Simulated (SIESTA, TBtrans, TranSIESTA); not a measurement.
# Green-function transport: Ca(111) with the stacking steps - - -, part 2 of 3

Aim: how much does the transmission of Ca(111) with the stacking steps - - - hang on the level of theory, and what does each level cost? The current runs along the third cell vector; the first and last atoms are layers of the leads.

SIESTA 5.4.2, TranSIESTA 5.4.2 and TBtrans 5.4.2; PBE, numerical atomic orbitals (DZP), PseudoDojo norm-conserving files converted to PSML; other levels are named step by step (the session's first sound run).

So far. Step 2 (Bulk run of the lead): SIESTA lists orbital radii in bohr. The longest on the lead's atoms, 8.41 bohr, is 4.45 Å, so two such orbitals overlap up to 8.90 Å; the nearest atoms of layers two apart are 12.95 Å apart. The projectors of the pseudopotentials let the Hamiltonian reach a little farther than the overlap. Step 3 (Self-consistent junction, 0 V, case PBE, DZP): The open region is not held to a fixed charge; it ends 4.7e-4 electron over neutrality, which is small.

## 4. T(E) at 0 V, case PBE, DZP

This step: PBE, numerical atomic orbitals (DZP), PseudoDojo norm-conserving files converted to PSML; open system by non-equilibrium Green functions (TBtrans 5.4.2).

With the Hamiltonian fixed, the transmission follows on an energy grid along the real axis; no further self-consistency is needed.

Input file TBT.fdf:

```
TS.Voltage 0 eV
%block TBT.k
  14 0 0 0.0
  0 14 0 0.0
  0 0 1 0.0
%endblock TBT.k
%block TBT.Contour.line
  from -1.02 eV to 1.02 eV
  delta 0.04 eV
  method mid-rule
%endblock TBT.Contour.line
TBT.T.Bulk true
TBT.DOS.Gf true
TBT.T.Eig 0
TBT.Elecs.Eta 0.0001 eV
%include DEV.fdf
```

Run with:

```bash
$ OMP_NUM_THREADS=1 mpirun -n 4 tbtrans TBT.fdf > dzp.tbt0.out
```

Log:

```text
[set-up: chosen lines alone; mixer, timer, moment and ruler lines and repeats of a warning are left out throughout]
                           *  WELCOME TO TBtrans  *
reinit: Reading from file TBT.fdf
reinit: System Label: DEV
tbt: Number of transport k-points = 100
tbt: Electronic temperature (reference)             =  300.0000 K
tbt: No applied bias
tbt:           >> Electrodes <<
tbt: >> Left
tbt:   Chemical shift                               =    0.000000 eV
tbt:   Electronic temperature                       =  300.000000 K
tbt:   Electrode self-energy imaginary Eta          =  0.1000E-03 eV
tbt: >> Right
tbt:   Chemical shift                               =    0.000000 eV
tbt:   Electronic temperature                       =  300.000000 K
tbt:   Electrode self-energy imaginary Eta          =  0.1000E-03 eV
ts:              >> TBtrans contour <<
 Left principal cell is perfect!
 Right principal cell is perfect!
Region (9): [A]-device
  [ 4 -- 12 ]
  [ 1 -- 3 ]
  [ 4 -- 5 ]
  [ 13 -- 15 ]
  [ 11 -- 12 ]
Region (5): [TRI] device region
tbt: [memory] sum of electrode and sparse: 0.978 MB
tbt: Estimated file size of DEV.TBT.nc: 2.692 MB
[...]
Currents (ensure entire Fermi function window):
Left -> Right, V [V] / I [A]:  0.00000     V /  0.00000     A
Left -> Right, V [V] / P [W]:  0.00000     V /  0.00000     W
```

Wall time 12 s (4 MPI ranks of Intel Xeon at 2.70GHz, shared host); peak memory 0.17 GiB.

This step gave:

```yaml
transmission_at_the_fermi_level: 1.085
open_channels_of_the_lead: 1.198
conductance: 1.093 G₀
conductance_per_area: 6.42e14 S/m²
```

One spin. Table of transmission by energy, zero at the Fermi level:

energy (eV), transmission and a bar from the least value:
```
   -1.000       0.99 #############
   -0.960       0.99 #############
   -0.880       1.01 ###############
   -0.840       1.07 ###################
   -0.800       0.95 ##########
   -0.720       1.04 #################
   -0.680       1.07 ###################
   -0.640       1.07 ###################
   -0.600       1.12 #######################
   -0.560       1.06 ###################
   -0.520       1.06 ##################
   -0.440       1.07 ###################
   -0.400       1.07 ###################
   -0.360       1.08 ####################
   -0.280       1.02 ###############
   -0.240       1.02 ###############
   -0.200       1.03 ################
   -0.120       1.03 ################
   -0.080       1.03 ################
   -0.040       1.08 ####################
    0.000       1.09 ####################
    0.040       1.15 #########################
    0.080       1.09 #####################
    0.120       1.08 ####################
    0.200       0.99 #############
    0.240       0.98 ############
    0.280       1.00 #############
    0.360       0.96 ###########
    0.400       0.92 #######
    0.440       0.96 ###########
    0.520       0.82 
    0.560       0.87 ####
    0.640       0.95 ##########
    0.680       1.00 ##############
    0.720       1.14 #########################
    0.800       1.10 ######################
    0.840       1.11 ######################
    0.880       1.15 #########################
    0.920       1.21 ##############################
    0.960       1.20 #############################
    1.000       1.15 #########################
```

At the mean Fermi level; k in fractions of b1, b2. Transmission by k, the first 40 of 100 rows:

| k1 | k2 | weight | t |
| --- | --- | --- | --- |
| -0.4286 | 1.58e-17 | 0.0102 | 1.705 |
| -0.3571 | 9.60e-18 | 0.0102 | 0.9999 |
| -0.2857 | -7.14e-18 | 0.0102 | 1.04e-7 |
| -0.2143 | 7.89e-18 | 0.0102 | 0.9999 |
| -0.1429 | -3.57e-18 | 0.0102 | 0.9999 |
| -0.07143 | -1.79e-18 | 0.0102 | 0.9999 |
| 0 | 0 | 0.005102 | 0.9999 |
| 0.5 | -7.74e-18 | 0.005102 | 1.877 |
| -0.4286 | 0.07143 | 0.0102 | 1.821 |
| -0.3571 | 0.07143 | 0.0102 | 0.996 |
| -0.2857 | 0.07143 | 0.0102 | 0.9997 |
| -0.2143 | 0.07143 | 0.0102 | 5.84e-6 |
| -0.1429 | 0.07143 | 0.0102 | 0.9999 |
| -0.07143 | 0.07143 | 0.0102 | 0.9999 |
| 0 | 0.07143 | 0.0102 | 0.9999 |
| 0.07143 | 0.07143 | 0.0102 | 0.9999 |
| 0.1429 | 0.07143 | 0.0102 | 0.9999 |
| 0.2143 | 0.07143 | 0.0102 | 0.9999 |
| 0.2857 | 0.07143 | 0.0102 | 5.83e-6 |
| 0.3571 | 0.07143 | 0.0102 | 0.9997 |
| 0.4286 | 0.07143 | 0.0102 | 0.996 |
| 0.5 | 0.07143 | 0.0102 | 1.821 |
| -0.4286 | 0.1429 | 0.0102 | 1.786 |
| -0.3571 | 0.1429 | 0.0102 | 1.488 |
| -0.2857 | 0.1429 | 0.0102 | 0.9996 |
| -0.2143 | 0.1429 | 0.0102 | 0.9992 |
| -0.1429 | 0.1429 | 0.0102 | 0.9979 |
| -0.07143 | 0.1429 | 0.0102 | 0.9999 |
| 0 | 0.1429 | 0.0102 | 0.9999 |
| 0.07143 | 0.1429 | 0.0102 | 0.9999 |
| 0.1429 | 0.1429 | 0.0102 | 0.9999 |
| 0.2143 | 0.1429 | 0.0102 | 0.9999 |
| 0.2857 | 0.1429 | 0.0102 | 0.9979 |
| 0.3571 | 0.1429 | 0.0102 | 0.9991 |
| 0.4286 | 0.1429 | 0.0102 | 0.9996 |
| 0.5 | 0.1429 | 0.0102 | 1.488 |
| -0.4286 | 0.2143 | 0.0102 | 1.564 |
| -0.3571 | 0.2143 | 0.0102 | 1.564 |
| -0.2857 | 0.2143 | 0.0102 | 0.9985 |
| -0.2143 | 0.2143 | 0.0102 | 0.9995 |

Mulliken DOS an atom, one spin over height of the atomic layer and energy from the Fermi level.

Ten even steps from '_' (0.24 states/eV) to '@' (1.00 states/eV), each cell a mean:
```
::..............::
::............::::
......____......::
::....____......::
..____________....
++==--====--==--==
--::..::::..::::::
..______________..
......____........
..................
..______________..
________________..
________________..
..__..____..____..
__________________
::............::::
@@@@%%****%%@@@@##
______________..__
__________________
__________________
__________________
__________________
```
Columns: height of the atomic layer (Å) from 11.2 to 36.7; rows upwards: energy from the Fermi level (eV) from -1 to 1.

One spin. Open channels of the lead against energy, zero at the Fermi level:

```csv
energy (eV),open channels of the lead
-1.000,0.994
-0.960,0.994
-0.880,1.01
-0.840,1.08
-0.800,0.955
-0.720,1.05
-0.680,1.08
-0.640,1.08
-0.560,1.08
-0.520,1.08
-0.440,1.11
-0.400,1.11
-0.360,1.14
-0.280,1.11
-0.240,1.11
-0.200,1.11
-0.120,1.14
-0.080,1.14
-0.040,1.20
0.000,1.20
0.040,1.26
0.080,1.20
0.120,1.20
0.200,1.15
0.240,1.12
0.280,1.12
0.360,1.06
0.400,1.03
0.440,1.15
0.520,0.984
0.560,1.11
0.640,1.17
0.680,1.23
0.720,1.35
0.800,1.29
0.840,1.35
0.880,1.35
0.960,1.35
1.000,1.29
```

One spin; device region. The density of states, device by energy, zero at the Fermi level; read off at these points:

| energy (eV) | density of states, device (states/eV) |
| --- | --- |
| -1.000 | 2.24 |
| -0.960 | 2.19 |
| -0.880 | 2.15 |
| -0.840 | 2.88 |
| -0.800 | 2.25 |
| -0.720 | 2.35 |
| -0.680 | 2.37 |
| -0.640 | 2.29 |
| -0.560 | 2.69 |
| -0.520 | 2.62 |
| -0.480 | 16.2 |
| -0.440 | 2.91 |
| -0.400 | 2.99 |
| -0.360 | 2.76 |
| -0.280 | 2.69 |
| -0.240 | 2.69 |
| -0.200 | 3.09 |
| -0.120 | 2.60 |
| -0.080 | 2.53 |
| -0.040 | 2.66 |
| 0.000 | 2.64 |
| 0.040 | 2.99 |
| 0.080 | 2.70 |
| 0.120 | 2.99 |
| 0.200 | 3.48 |
| 0.240 | 2.86 |
| 0.280 | 2.70 |
| 0.360 | 3.00 |
| 0.400 | 2.57 |
| 0.440 | 5.47 |
| 0.520 | 7.77 |
| 0.560 | 3.33 |
| 0.640 | 2.64 |
| 0.680 | 2.92 |
| 0.720 | 3.50 |
| 0.800 | 2.94 |
| 0.840 | 2.94 |
| 0.880 | 3.82 |
| 0.960 | 3.47 |
| 1.000 | 3.06 |

The conductance is 1.09 G0. By hand: With G0 = 2e²/h = 77.48 µS, G = 1.09 × 77.48 µS = 84.7 µS, a resistance of 11.8 kΩ a cell. Per area that is a resistance of 0.00156 Ω µm², or 0.147 fΩ m² once the contact resistance of the lead's 1.206 channels (thermal mean) is taken off.

## 5. Self-consistent junction, 0 V, case basis TZP, energy shift 0.002 Ry

This step: PBE, numerical atomic orbitals (TZP), PseudoDojo norm-conserving files converted to PSML; open system by non-equilibrium Green functions (TranSIESTA 5.4.2).

Changed here: basis TZP, energy shift 0.002 Ry. A smaller basis is cheaper as a rule and a larger one more complete; the conductance shows what that is worth. The electrode was run again at this level first.

Input file DEV.fdf:

```
SystemLabel DEV
NumberOfAtoms 15
NumberOfSpecies 1
%block ChemicalSpeciesLabel
  1 20 Ca
%endblock ChemicalSpeciesLabel
LatticeConstant 1.0 Ang
%block LatticeVectors
  3.903229 0.000000 0.000000
  1.951615 3.380296 0.000000
  0.000000 0.000000 47.804602
%endblock LatticeVectors
AtomicCoordinatesFormat Ang
%block AtomicCoordinatesAndAtomicSpecies
  0.000000 0.000000 1.593487 1
  1.951615 1.126765 4.780460 1
  3.903229 2.253531 7.967434 1
  0.000000 0.000000 11.154407 1
  1.951615 1.126765 14.341381 1
  3.903229 2.253531 17.528354 1
  1.951615 1.126765 20.715328 1
  0.000000 0.000000 23.902301 1
  3.903229 2.253531 27.089275 1
  0.000000 0.000000 30.276248 1
  1.951615 1.126765 33.463222 1
  3.903229 2.253531 36.650195 1
  0.000000 0.000000 39.837169 1
  1.951615 1.126765 43.024142 1
  3.903229 2.253531 46.211116 1
%endblock AtomicCoordinatesAndAtomicSpecies
XC.Functional GGA
XC.Authors PBE
PAO.BasisSize TZP
PAO.EnergyShift 0.002 Ry
PAO.SplitNorm 0.15
Mesh.Cutoff 300 Ry
ElectronicTemperature 300 K
Spin non-polarized
MaxSCFIterations 200
SCF.MustConverge true
SCF.DM.Tolerance 0.002
SCF.H.Tolerance 0.03 eV
TS.SCF.DM.Tolerance 0.0001
TS.SCF.H.Tolerance 2.205e-04 Ry
SCF.Mixer.Method Pulay
SCF.Mixer.Weight 0.05
SCF.Mixer.History 10
WriteMullikenPop 1
%block kgrid.MonkhorstPack
  8 0 0 0.0
  0 8 0 0.0
  0 0 2 0.0
%endblock kgrid.MonkhorstPack
%block TS.Elecs
  Left
  Right
%endblock TS.Elecs
%block TS.Elec.Left
  HS ELEC.TSHS
  DM-init bulk
  chemical-potential Left
  semi-inf-direction -A3
  electrode-position 1
  bulk true
  Eta 0.0001 eV
  Out-of-core true
  tbt.Out-of-core false
%endblock TS.Elec.Left
%block TS.Elec.Right
  HS ELEC.TSHS
  DM-init bulk
  chemical-potential Right
  semi-inf-direction +A3
  electrode-position end -1
  bulk true
  Eta 0.0001 eV
  Out-of-core true
  tbt.Out-of-core false
%endblock TS.Elec.Right
%block TS.ChemPots
  Left
  Right
%endblock TS.ChemPots
%block TS.ChemPot.Left
  mu V/2
  contour.eq
    begin
      C-Left
      T-Left
    end
%endblock TS.ChemPot.Left
%block TS.Contour.C-Left
  part circle
  from -70.0 eV + V/2 to -10 kT + V/2
  points 40
  method g-legendre
%endblock TS.Contour.C-Left
%block TS.Contour.T-Left
  part tail
  from prev to inf
  points 10
  method g-fermi
%endblock TS.Contour.T-Left
%block TS.ChemPot.Right
  mu -V/2
  contour.eq
    begin
      C-Right
      T-Right
    end
%endblock TS.ChemPot.Right
%block TS.Contour.C-Right
  part circle
  from -70.0 eV - V/2 to -10 kT - V/2
  points 40
  method g-legendre
%endblock TS.Contour.C-Right
%block TS.Contour.T-Right
  part tail
  from prev to inf
  points 10
  method g-fermi
%endblock TS.Contour.T-Right
TS.Elecs.Neglect.Principal true
TS.Contours.Eq.Pole 2.5 eV
%block TS.Contours.nEq
  neq
%endblock TS.Contours.nEq
%block TS.Contour.nEq.neq
  part line
  from -|V|/2 - 5 kT to |V|/2 + 5 kT
  delta 0.02 eV
  method mid-rule
%endblock TS.Contour.nEq.neq
Diag.ParallelOverK true
SaveElectrostaticPotential true
DM.UseSaveDM true
SolutionMethod transiesta
TS.Voltage 0 eV
TS.SCF.dQ.Converge false
TS.Contours.nEq.Eta 0.005 eV
```

Run with:

```bash
$ OMP_NUM_THREADS=1 mpirun -n 4 siesta DEV.fdf > long.scf0.out
```

Log:

```text
[...]
initatomlists: Number of atoms, orbitals, and projectors:     15   150   270
siesta: k-grid: Number of k-points = 77
ts: Voltage                                         =    0.0000 Volts
Attempting to read DM, EDM from TSDE file... Failed...
Attempting to read DM from file... Failed...
InitMesh: MESH = 36 x 36 x 500 = 648000
[...]
iscf     Eharris(eV)        E_KS(eV)     FreeEng(eV)     dDmax    Ef(eV) dHmax(eV)
[...]
ts-scf:   13   -18455.263410   -18455.248730   -18455.248730  0.001945 -4.154309  0.009227
[...]
ts-scf:   15   -18455.242317   -18455.243631   -18455.243631  0.000150 -4.154309  0.000538
ts-q:    89.743    29.746     0.255    29.746     0.255 -0.101E-04
ts-scf:   16   -18455.243159   -18455.243394   -18455.243394  0.000069 -4.154309  0.000496
[...]
SCF Convergence by DM+H criterion
max |DM_out - DM_in|         :     0.0000694949
max |H_out - H_in|      (eV) :     0.0004963558
     Q(TS) - Q(dev)          :    -0.0000101196
SCF cycle converged after 16 iterations
Total charge                  [Q]  :    149.99999
Excess charge                [dQ]  : -1.01196E-05
siesta:         Total =  -15788.280233
siesta:         Fermi =      -4.154309
Job completed
```

It took 71 s on 4 MPI ranks; peak memory 1 GiB.

The open region is not held to a fixed charge; it ends 1.0e-5 electron under neutrality, which is small.

## 6. Transmission at zero bias, case basis TZP, energy shift 0.002 Ry

This step: PBE, numerical atomic orbitals (TZP), PseudoDojo norm-conserving files converted to PSML; open system by non-equilibrium Green functions (TBtrans 5.4.2).

TBT.fdf is that of step 4.

Run with:

```bash
$ OMP_NUM_THREADS=1 mpirun -n 4 tbtrans TBT.fdf > long.tbt0.out
```

Log:

```text
[set-up: chosen lines alone; mixer, timer, moment and ruler lines and repeats of a warning are left out throughout]
                           *  WELCOME TO TBtrans  *
reinit: Reading from file TBT.fdf
reinit: System Label: DEV
tbt: Number of transport k-points = 100
tbt: Electronic temperature (reference)             =  300.0000 K
tbt: No applied bias
tbt:           >> Electrodes <<
tbt: >> Left
tbt:   Chemical shift                               =    0.000000 eV
tbt:   Electronic temperature                       =  300.000000 K
[...]
tbt:   Electronic temperature                       =  300.000000 K
tbt:   Electrode self-energy imaginary Eta          =  0.1000E-03 eV
ts:              >> TBtrans contour <<
 Left principal cell is perfect!
 Right principal cell is perfect!
Region (9): [A]-device
  [ 4 -- 12 ]
  [ 1 -- 3 ]
  [ 4 -- 6 ]
  [ 13 -- 15 ]
  [ 10 -- 12 ]
Region (4): [TRI] device region
tbt: [memory] sum of electrode and sparse: 2.170 MB
tbt: Estimated file size of DEV.TBT.nc: 2.984 MB
[...]
Currents (ensure entire Fermi function window):
Left -> Right, V [V] / I [A]:  0.00000     V /  0.00000     A
Left -> Right, V [V] / P [W]:  0.00000     V /  0.00000     W
```

The job ended after 10 s (4 MPI ranks; peak memory 0.21 GiB).

One spin. The transmission by energy, zero at the Fermi level:

```csv
energy (eV),transmission
-1.000,0.960
-0.920,1.01
-0.880,1.01
-0.800,1.08
-0.720,1.08
-0.640,1.07
-0.600,1.07
-0.520,1.07
-0.440,1.05
-0.360,1.10
-0.320,1.09
-0.280,1.10
-0.240,1.05
-0.160,1.07
-0.120,1.09
-0.040,1.07
0.000,1.12
0.040,1.13
0.080,1.19
0.120,1.13
0.160,1.08
0.200,1.15
0.240,1.05
0.320,1.00
0.360,1.01
0.440,1.05
0.520,1.10
0.600,0.976
0.640,0.992
0.720,1.19
0.800,1.23
0.880,1.13
0.920,1.13
1.000,1.23
```

The conductance is 1.11 G0, 1.7 % over that of the case PBE, DZP. Per area that is a resistance of 0.00153 Ω µm², or 0.0940 fΩ m² once the contact resistance of the lead's 1.184 channels (thermal mean) is taken off.

## 7. Self-consistent junction, 0 V, case basis SZP

This step: PBE, numerical atomic orbitals (SZP), PseudoDojo norm-conserving files converted to PSML; open system by non-equilibrium Green functions (TranSIESTA 5.4.2).

Changed here: basis SZP. A smaller basis is cheaper as a rule and a larger one more complete; the conductance shows what that is worth. The electrode was run again at this level first.

DEV.fdf, as its differences from that of step 5:

```diff
@@ -32,4 +32,4 @@
 XC.Authors PBE
-PAO.BasisSize TZP
-PAO.EnergyShift 0.002 Ry
+PAO.BasisSize SZP
+PAO.EnergyShift 0.01 Ry
 PAO.SplitNorm 0.15
```

Run with:

```bash
$ OMP_NUM_THREADS=1 mpirun -n 4 siesta DEV.fdf > szp.scf0.out
```

Log:

```text
[...]
initatomlists: Number of atoms, orbitals, and projectors:     15   120   270
siesta: k-grid: Number of k-points = 77
ts: Voltage                                         =    0.0000 Volts
Attempting to read DM, EDM from TSDE file... Failed...
Attempting to read DM from file... Failed...
InitMesh: MESH = 36 x 36 x 500 = 648000
[...]
iscf     Eharris(eV)        E_KS(eV)     FreeEng(eV)     dDmax    Ef(eV) dHmax(eV)
[...]
ts-scf:    7   -18446.002931   -18445.999835   -18445.999835  0.000092 -3.376328  0.013062
[...]
ts-scf:    9   -18446.010458   -18446.007480   -18446.007480  0.000152 -3.376328  0.002985
ts-q:    89.655    29.652     0.346    29.652     0.347  0.217E-03
ts-scf:   10   -18446.007933   -18446.007718   -18446.007718  0.000031 -3.376328  0.002632
[...]
SCF Convergence by DM+H criterion
max |DM_out - DM_in|         :     0.0000306878
max |H_out - H_in|      (eV) :     0.0026319773
     Q(TS) - Q(dev)          :     0.0002173342
SCF cycle converged after 10 iterations
Total charge                  [Q]  :    150.00022
Excess charge                [dQ]  :  2.17334E-04
siesta:         Total =  -15780.547942
siesta:         Fermi =      -3.376328
Job completed
```

Wall time 23 s (4 MPI ranks); peak memory 0.86 GiB.

The open region is not held to a fixed charge; it ends 2.2e-4 electron over neutrality, which is small.

## 8. Transmission at zero bias, case basis SZP

This step: PBE, numerical atomic orbitals (SZP), PseudoDojo norm-conserving files converted to PSML; open system by non-equilibrium Green functions (TBtrans 5.4.2).

TBT.fdf is that of step 6.

Run with:

```bash
$ OMP_NUM_THREADS=1 mpirun -n 4 tbtrans TBT.fdf > szp.tbt0.out
```

Log:

```text
[set-up: chosen lines alone; mixer, timer, moment and ruler lines and repeats of a warning are left out throughout]
                           *  WELCOME TO TBtrans  *
reinit: Reading from file TBT.fdf
reinit: System Label: DEV
tbt: Number of transport k-points = 100
tbt: Electronic temperature (reference)             =  300.0000 K
tbt: No applied bias
tbt:           >> Electrodes <<
tbt: >> Left
tbt:   Chemical shift                               =    0.000000 eV
tbt:   Electronic temperature                       =  300.000000 K
[...]
tbt:   Electronic temperature                       =  300.000000 K
tbt:   Electrode self-energy imaginary Eta          =  0.1000E-03 eV
ts:              >> TBtrans contour <<
 Left principal cell is perfect!
 Right principal cell is perfect!
Region (9): [A]-device
  [ 4 -- 12 ]
  [ 1 -- 3 ]
  [ 4 -- 5 ]
  [ 13 -- 15 ]
  [ 11 -- 12 ]
Region (6): [TRI] device region
tbt: [memory] sum of electrode and sparse: 755.500 kB
tbt: Estimated file size of DEV.TBT.nc: 2.400 MB
[...]
Currents (ensure entire Fermi function window):
Left -> Right, V [V] / I [A]:  0.00000     V /  0.00000     A
Left -> Right, V [V] / P [W]:  0.00000     V /  0.00000     W
```

It took 5.5 s on 4 MPI ranks; peak memory 0.18 GiB.

One spin. Table of transmission by energy, zero at the Fermi level:

| energy (eV) | transmission |
| --- | --- |
| -1.000 | 0.993 |
| -0.920 | 0.960 |
| -0.880 | 1.01 |
| -0.800 | 0.906 |
| -0.720 | 0.940 |
| -0.680 | 1.04 |
| -0.600 | 1.02 |
| -0.520 | 0.957 |
| -0.440 | 0.942 |
| -0.320 | 0.878 |
| -0.240 | 0.943 |
| -0.160 | 0.912 |
| -0.040 | 0.955 |
| 0.000 | 0.898 |
| 0.040 | 0.958 |
| 0.160 | 0.755 |
| 0.240 | 0.809 |
| 0.320 | 0.816 |
| 0.440 | 0.699 |
| 0.520 | 0.718 |
| 0.600 | 0.764 |
| 0.720 | 0.774 |
| 0.800 | 0.780 |
| 0.920 | 0.916 |
| 1.000 | 0.888 |

The conductance is 0.929 G0, 15 % under that of the case PBE, DZP. Per area that is a resistance of 0.00183 Ω µm², or 0.376 fΩ m² once the contact resistance of the lead's 1.168 channels (thermal mean) is taken off.

## 9. Self-consistent junction, 0 V, case basis TZP

This step: PBE, numerical atomic orbitals (TZP), PseudoDojo norm-conserving files converted to PSML; open system by non-equilibrium Green functions (TranSIESTA 5.4.2).

Changed here: basis TZP. A smaller basis is cheaper as a rule and a larger one more complete; the conductance shows what that is worth. The electrode was run again at this level first.

DEV.fdf, as its differences from that of step 7:

```diff
@@ -32,3 +32,3 @@
 XC.Authors PBE
-PAO.BasisSize SZP
+PAO.BasisSize TZP
 PAO.EnergyShift 0.01 Ry
```

Run with:

```bash
$ OMP_NUM_THREADS=1 mpirun -n 4 siesta DEV.fdf > tzp.scf0.out
```

Log:

```text
[...]
initatomlists: Number of atoms, orbitals, and projectors:     15   150   270
siesta: k-grid: Number of k-points = 77
ts: Voltage                                         =    0.0000 Volts
Attempting to read DM, EDM from TSDE file... Failed...
Attempting to read DM from file... Failed...
InitMesh: MESH = 36 x 36 x 500 = 648000
[...]
iscf     Eharris(eV)        E_KS(eV)     FreeEng(eV)     dDmax    Ef(eV) dHmax(eV)
[...]
ts-scf:    7   -18439.774184   -18439.776380   -18439.776380  0.000141 -3.500113  0.012943
[...]
ts-scf:    9   -18439.764456   -18439.768024   -18439.768024  0.000187 -3.500113  0.003112
ts-q:    89.735    29.736     0.265    29.736     0.265  0.420E-03
ts-scf:   10   -18439.766363   -18439.767190   -18439.767190  0.000063 -3.500113  0.002365
[...]
SCF Convergence by DM+H criterion
max |DM_out - DM_in|         :     0.0000628937
max |H_out - H_in|      (eV) :     0.0023646005
     Q(TS) - Q(dev)          :     0.0004203818
SCF cycle converged after 10 iterations
Total charge                  [Q]  :    150.00042
Excess charge                [dQ]  :  4.20382E-04
siesta:         Total =  -15781.733516
siesta:         Fermi =      -3.500113
Job completed
```

Elapsed: 46 s, on 4 MPI ranks; peak memory 0.9 GiB.

The open region is not held to a fixed charge; it ends 4.2e-4 electron over neutrality, which is small.

[end of part 2 of 3]

[Logs are printed without paths, hosts, clocks, repeated set-up lines and the standing remarks that a program may print on its own settings, such as how far it seeks lower states.]

[Hosts, paths, dates, database ids (printed as entryN), source tags and the programs' standing remarks are cut or masked in the printed files.]

[The hand estimate by Mott's formula is printed only where it lies within 25 % of the full integral.]
